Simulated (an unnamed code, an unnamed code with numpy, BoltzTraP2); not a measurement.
# Carriers in KCuCl2 (invented, alpha-NaFeO2 type), part 4 of 4

How do electrons and holes move in KCuCl2 (invented, alpha-NaFeO2 type)? Find the band edges, their curvature and the transport coefficients against doping.

unnamed code; DFT PBE, scalar-relativistic, plane waves, PAW.

So far, gap on the ground-state mesh (eV): step 2 (a first look on a coarse mesh) 1.26; step 3 (relaxing cell and atoms) 1.33; step 4 (relaxing cell and atoms, k-mesh 9×9×9, smearing width 0.02 eV) 1.33; step 7 (k-mesh 9×9×9, smearing width 0.01 eV, other band count) 1.33.

### 9. The same bands in BoltzTraP2 (continued)

Resolved: 1.6 or more steps of the interpolation mesh to the thermal or Fermi wavevector, and some 400 points in the thermal shell; interpolated between the rows of .condtens and .halltens to the stated doping; y agrees with x. Transport, by row:

| T (K) | doping (cm^-3, + holes) | mu - E_VBM (eV) | S x (uV/K) | S z (uV/K) | sigma/tau x (1/(Ω m s)) | sigma/tau z (1/(Ω m s)) | kappa_e/tau x (W/(m K s)) | kappa_e/tau z (W/(m K s)) | R_H xyz, B along z (cm³/C) | resolved by the mesh |
| --- | --- | --- | --- | --- | --- | --- | --- | --- | --- | --- |
| 300 | -1.00e21 | 2.093 | -14.8 | -10.6 | 5.09e19 | 3.87e19 | 3.74e14 | 2.81e14 | -0.00623 | yes |
| 300 | -3.00e20 | 1.714 | -28.7 | -28.4 | 1.90e19 | 1.58e19 | 1.37e14 | 1.15e14 | -0.0209 | yes |
| 300 | -1.00e20 | 1.521 | -53.6 | -52.6 | 6.95e18 | 5.96e18 | 4.88e13 | 4.20e13 | -0.0627 | yes |
| 300 | -3.00e19 | 1.413 | -111 | -110.6 | 2.21e18 | 1.93e18 | 1.39e13 | 1.21e13 | -0.206 | yes |
| 300 | -1.00e19 | 1.358 | -185.9 | -185.8 | 7.45e17 | 6.52e17 | 4.39e12 | 3.78e12 | -0.62 | no |
| 300 | -1.00e18 | 1.285 | -372 | -375.4 | 7.45e16 | 6.42e16 | 4.26e11 | 3.57e11 | -6.25 | yes |
| 300 | 1.00e18 | 0.1732 | 788.9 | 750.1 | 6.05e15 | 1.11e15 | 2.65e10 | 5.14e9 | 9.14 | yes |
| 300 | 1.00e19 | 0.1136 | 590.7 | 552 | 6.04e16 | 1.10e16 | 2.65e11 | 5.13e10 | 0.914 | yes |
| 300 | 3.00e19 | 0.085 | 496.4 | 457.8 | 1.81e17 | 3.29e16 | 7.91e11 | 1.54e11 | 0.305 | yes |
| 300 | 1.00e20 | 0.0534 | 394.2 | 355.9 | 5.96e17 | 1.07e17 | 2.60e12 | 5.07e11 | 0.0915 | yes |
| 300 | 3.00e20 | 0.0236 | 303.3 | 266.1 | 1.74e18 | 3.03e17 | 7.51e12 | 1.49e12 | 0.0305 | yes |
| 300 | 1.00e21 | -0.0117 | 210.5 | 178.2 | 5.31e18 | 8.43e17 | 2.21e13 | 4.59e12 | 0.00914 | yes |
| 600 | -1.00e21 | 2.087 | -26.7 | -19.7 | 5.07e19 | 3.81e19 | 7.28e14 | 5.26e14 | -0.00624 | yes |
| 600 | -3.00e20 | 1.707 | -54.9 | -52.5 | 1.88e19 | 1.56e19 | 2.61e14 | 2.15e14 | -0.0209 | yes |
| 600 | -1.00e20 | 1.51 | -102.5 | -100.4 | 6.85e18 | 5.86e18 | 8.75e13 | 7.40e13 | -0.0625 | yes |
| 600 | -3.00e19 | 1.387 | -181.7 | -180 | 2.15e18 | 1.86e18 | 2.50e13 | 2.13e13 | -0.207 | yes |
| 600 | -1.00e19 | 1.311 | -268.1 | -266.9 | 7.24e17 | 6.28e17 | 8.11e12 | 6.89e12 | -0.621 | yes |
| 600 | -1.00e18 | 1.183 | -462.5 | -461.8 | 7.27e16 | 6.30e16 | 7.98e11 | 6.76e11 | -6.22 | yes |
| 600 | 1.00e18 | 0.4245 | 867.1 | 878.4 | 3.04e15 | 4.98e14 | 1.05e10 | 3.40e9 | 12.1 | yes |
| 600 | 1.00e19 | 0.3054 | 668.8 | 680.1 | 3.04e16 | 4.98e15 | 1.05e11 | 3.39e10 | 1.21 | yes |
| 600 | 3.00e19 | 0.2485 | 574.1 | 585.5 | 9.11e16 | 1.49e16 | 3.14e11 | 1.01e11 | 0.403 | yes |
| 600 | 1.00e20 | 0.1861 | 470.5 | 482.2 | 3.02e17 | 4.95e16 | 1.04e12 | 3.37e11 | 0.121 | yes |
| 600 | 3.00e20 | 0.1287 | 376 | 388.7 | 8.97e17 | 1.46e17 | 3.08e12 | 9.96e11 | 0.0403 | yes |
| 600 | 1.00e21 | 0.0643 | 272.9 | 288.9 | 2.87e18 | 4.66e17 | 9.75e12 | 3.17e12 | 0.0121 | yes |
| 900 | -1.00e21 | 2.078 | -40.4 | -27.5 | 5.00e19 | 3.70e19 | 1.05e15 | 7.01e14 | -0.00627 | yes |
| 900 | -3.00e20 | 1.695 | -80.5 | -76.3 | 1.85e19 | 1.53e19 | 3.66e14 | 2.92e14 | -0.0209 | yes |
| 900 | -1.00e20 | 1.489 | -141.6 | -138.4 | 6.69e18 | 5.68e18 | 1.21e14 | 1.00e14 | -0.0627 | yes |
| 900 | -3.00e19 | 1.345 | -230 | -227.2 | 2.08e18 | 1.78e18 | 3.53e13 | 2.94e13 | -0.208 | yes |
| 900 | -1.00e19 | 1.245 | -319.8 | -317.3 | 7.00e17 | 6.02e17 | 1.16e13 | 9.66e12 | -0.624 | yes |
| 900 | -1.00e18 | 1.06 | -514.8 | -512.8 | 7.09e16 | 6.10e16 | 1.21e12 | 9.76e11 | -6.18 | yes |
| 900 | 1.00e18 | 0.6906 | 456.9 | -187.3 | 2.58e15 | 8.82e14 | 1.40e12 | 6.47e11 | -31.4 | yes |
| 900 | 1.00e19 | 0.5126 | 686.6 | 687.4 | 1.96e16 | 3.54e15 | 2.37e11 | 1.75e11 | 1.44 | yes |
| 900 | 3.00e19 | 0.4274 | 597 | 617.1 | 5.84e16 | 1.05e16 | 2.25e11 | 1.05e11 | 0.504 | yes |
| 900 | 1.00e20 | 0.3338 | 493.7 | 516.2 | 1.94e17 | 3.47e16 | 5.66e11 | 1.88e11 | 0.152 | yes |
| 900 | 3.00e20 | 0.248 | 398.9 | 422 | 5.78e17 | 1.04e17 | 1.64e12 | 5.19e11 | 0.0508 | yes |
| 900 | 1.00e21 | 0.1526 | 294.6 | 318.7 | 1.87e18 | 3.37e17 | 5.30e12 | 1.65e12 | 0.0153 | yes |

Where its mesh resolves the carriers it lies within 2 µV/K of the own sums, in the mean over directions.

### 10. Transport again, with the gap or the interpolation changed

Another number of star functions tests whether the interpolation has settled.

This step: DFT PBE, scalar-relativistic, plane waves, PAW (unnamed code with numpy post-processing).

Mean of the diagonal. Seebeck coefficient against n-type doping:

| n-type doping (cm^-3) | 300 K (μV/K) | 600 K (μV/K) | 900 K (μV/K) |
| --- | --- | --- | --- |
| 1.0e17 | -569 | -660 | -662 |
| 1.0e18 | -371 | -462 | -514 |
| 3.0e18 | -279 | -368 | -421 |
| 1.0e19 | -184 | -267 | -319 |
| 3.0e19 | -110 | -181 | -229 |
| 1.0e20 | -54.4 | -102 | -141 |
| 3.0e20 | -27.1 | -53.9 | -79 |
| 1.0e21 | -12.7 | -24.6 | -36.2 |

Mean of the diagonal. The Seebeck coefficient by p-type doping:

| p-type doping (cm^-3) | 300 K (μV/K) | 600 K (μV/K) | 900 K (μV/K) |
| --- | --- | --- | --- |
| 1.0e17 | 975 | 1063 | -666 |
| 1.0e18 | 777 | 871 | 242 |
| 3.0e18 | 682 | 776 | 674 |
| 1.0e19 | 578 | 673 | 687 |
| 3.0e19 | 484 | 578 | 604 |
| 1.0e20 | 382 | 474 | 501 |
| 3.0e20 | 291 | 380 | 407 |
| 1.0e21 | 200 | 278 | 303 |

Settings: bands on 18×18×18 points, 1315 star functions (2 a point), sums on 90×90×90; no shift of the gap.

For p-type 1e18 cm⁻³ at 900 K the Seebeck coefficient goes from 242 to 242 µV/K.

### 11. What came out

| Quantity | Value |
| --- | --- |
| gap | 1.329 eV, indirect |
| valence-band maximum | T |
| conduction-band minimum | Γ |
| electron masses (mₑ) | 0.369, 0.37, 0.418 |
| hole masses along [100], from the top branch down (mₑ) | 4.01, 1.1 |
| hole masses along [001], from the top branch down (mₑ) | 6.79, 6.79 |
| Seebeck coefficient at 300 K, n-type 1e19 cm⁻³ (x, y, z) | -184, -184, -184 µV/K |
| Seebeck coefficient at 300 K, p-type 1e19 cm⁻³ (x, y, z) | 592, 592, 552 µV/K |

What this shows: KCuCl2 (invented, alpha-NaFeO2 type) has an indirect gap of 1.33 eV at this level, from T to Γ, with conductivity masses of 0.38 mₑ (from the curvature) for electrons and 6.4 mₑ (thermal average) for holes. The conduction valley is nearly isotropic. The valence top is 2-fold degenerate, so holes have several branches whose masses depend on direction. At 1e20 cm⁻³ and 300 K the power factor over τ is larger for holes, by a factor of 3.4; equal relaxation times are assumed, which favours heavy bands. At low doping and high temperature, carriers excited across this gap cut the Seebeck coefficient and raise the Lorenz number. BoltzTraP2 and the finer own interpolation differ by 0 µV/K in the median over 35 shared points, 2 at most. Between 1e17 and 1e18 cm⁻³ the Seebeck coefficient of holes falls by 198 µV/K, the (k/e) ln 10 = 198 µV/K a decade of a non-degenerate gas. At 300 K and 1e18 cm⁻³ the holes give a Lorenz number of 1.44e-8 V²/K², against 1.86e-8 for one parabolic band: bands that are flat along one direction or narrow against kT pull it down (1.49e-8 in two dimensions). Holes this heavy tend to trap themselves as small polarons, for which band transport fails. Semilocal functionals usually give gaps that are too small, and light masses that are too light along with them. The structure was built on a prototype and is not known to exist; its stability against other structures was not tested. The strained cells run in the unnamed code gave a negative elastic constant or turned metallic, so no strain derivatives are taken from them. A zone-centre mode is imaginary: this structure is unstable and would distort. An elastic constant combination is negative: this structure is mechanically unstable.

Wall times in the study that this comes from, which may hold more runs than are used here (KCuCl2, 4 atoms), all on 2 threads of Arm Neoverse V2, shared host:

| program | run | level | k-mesh | cutoff | dense mesh | runs | wall time |
| --- | --- | --- | --- | --- | --- | --- | --- |
| unnamed code | SCF | PBE | 6×6×6 | 420 eV | – | 1 | 1.7 s |
| unnamed code | cell relaxation | PBE | 6×6×6 | 420 eV | – | 1 | 9.6 s |
| unnamed code | cell relaxation | PBE | 9×9×9 | 420 eV | – | 2 | 9.9 to 19 s each |
| unnamed code | SCF, dense-mesh levels and bands, from a saved state | PBE | 9×9×9 | 420 eV | 18×18×18 | 1 | 22 s |
| unnamed code | SCF and states at listed k-points, from a saved state | PBE | 9×9×9 | 420 eV | – | 1 | 8.8 s |
| BoltzTraP2 | BoltzTraP2 interpolation and integration | PBE | – | – | 18×18×18 | 1 | 6.4 s |
| unnamed code | relaxation of atoms and states at listed k-points | PBE | 6×6×6 | 420 eV | – | 6 | 2.6 to 19 s each |
| unnamed code | relaxation of atoms | PBE | 6×6×6 | 420 eV | – | 1 | 5.9 s |
| unnamed code | DFPT phonons | PBE | 9×9×9 | 420 eV | – | 1 | 5.5 min |
| unnamed code | SCF | BLYP | 9×9×9 | 420 eV | – | 1 | 5.1 s |
| unnamed code | SCF, dense-mesh levels and bands, from a saved state | BLYP | 9×9×9 | 420 eV | 18×18×18 | 1 | 22 s |
| unnamed code | SCF and states at listed k-points, from a saved state | BLYP | 9×9×9 | 420 eV | – | 1 | 8.6 s |
| BoltzTraP2 | BoltzTraP2 interpolation and integration | BLYP | – | – | 18×18×18 | 1 | 6.8 s |

[Hosts, paths, dates, database ids (printed as entryN), source tags and the programs' standing remarks are cut or masked in the printed files.]
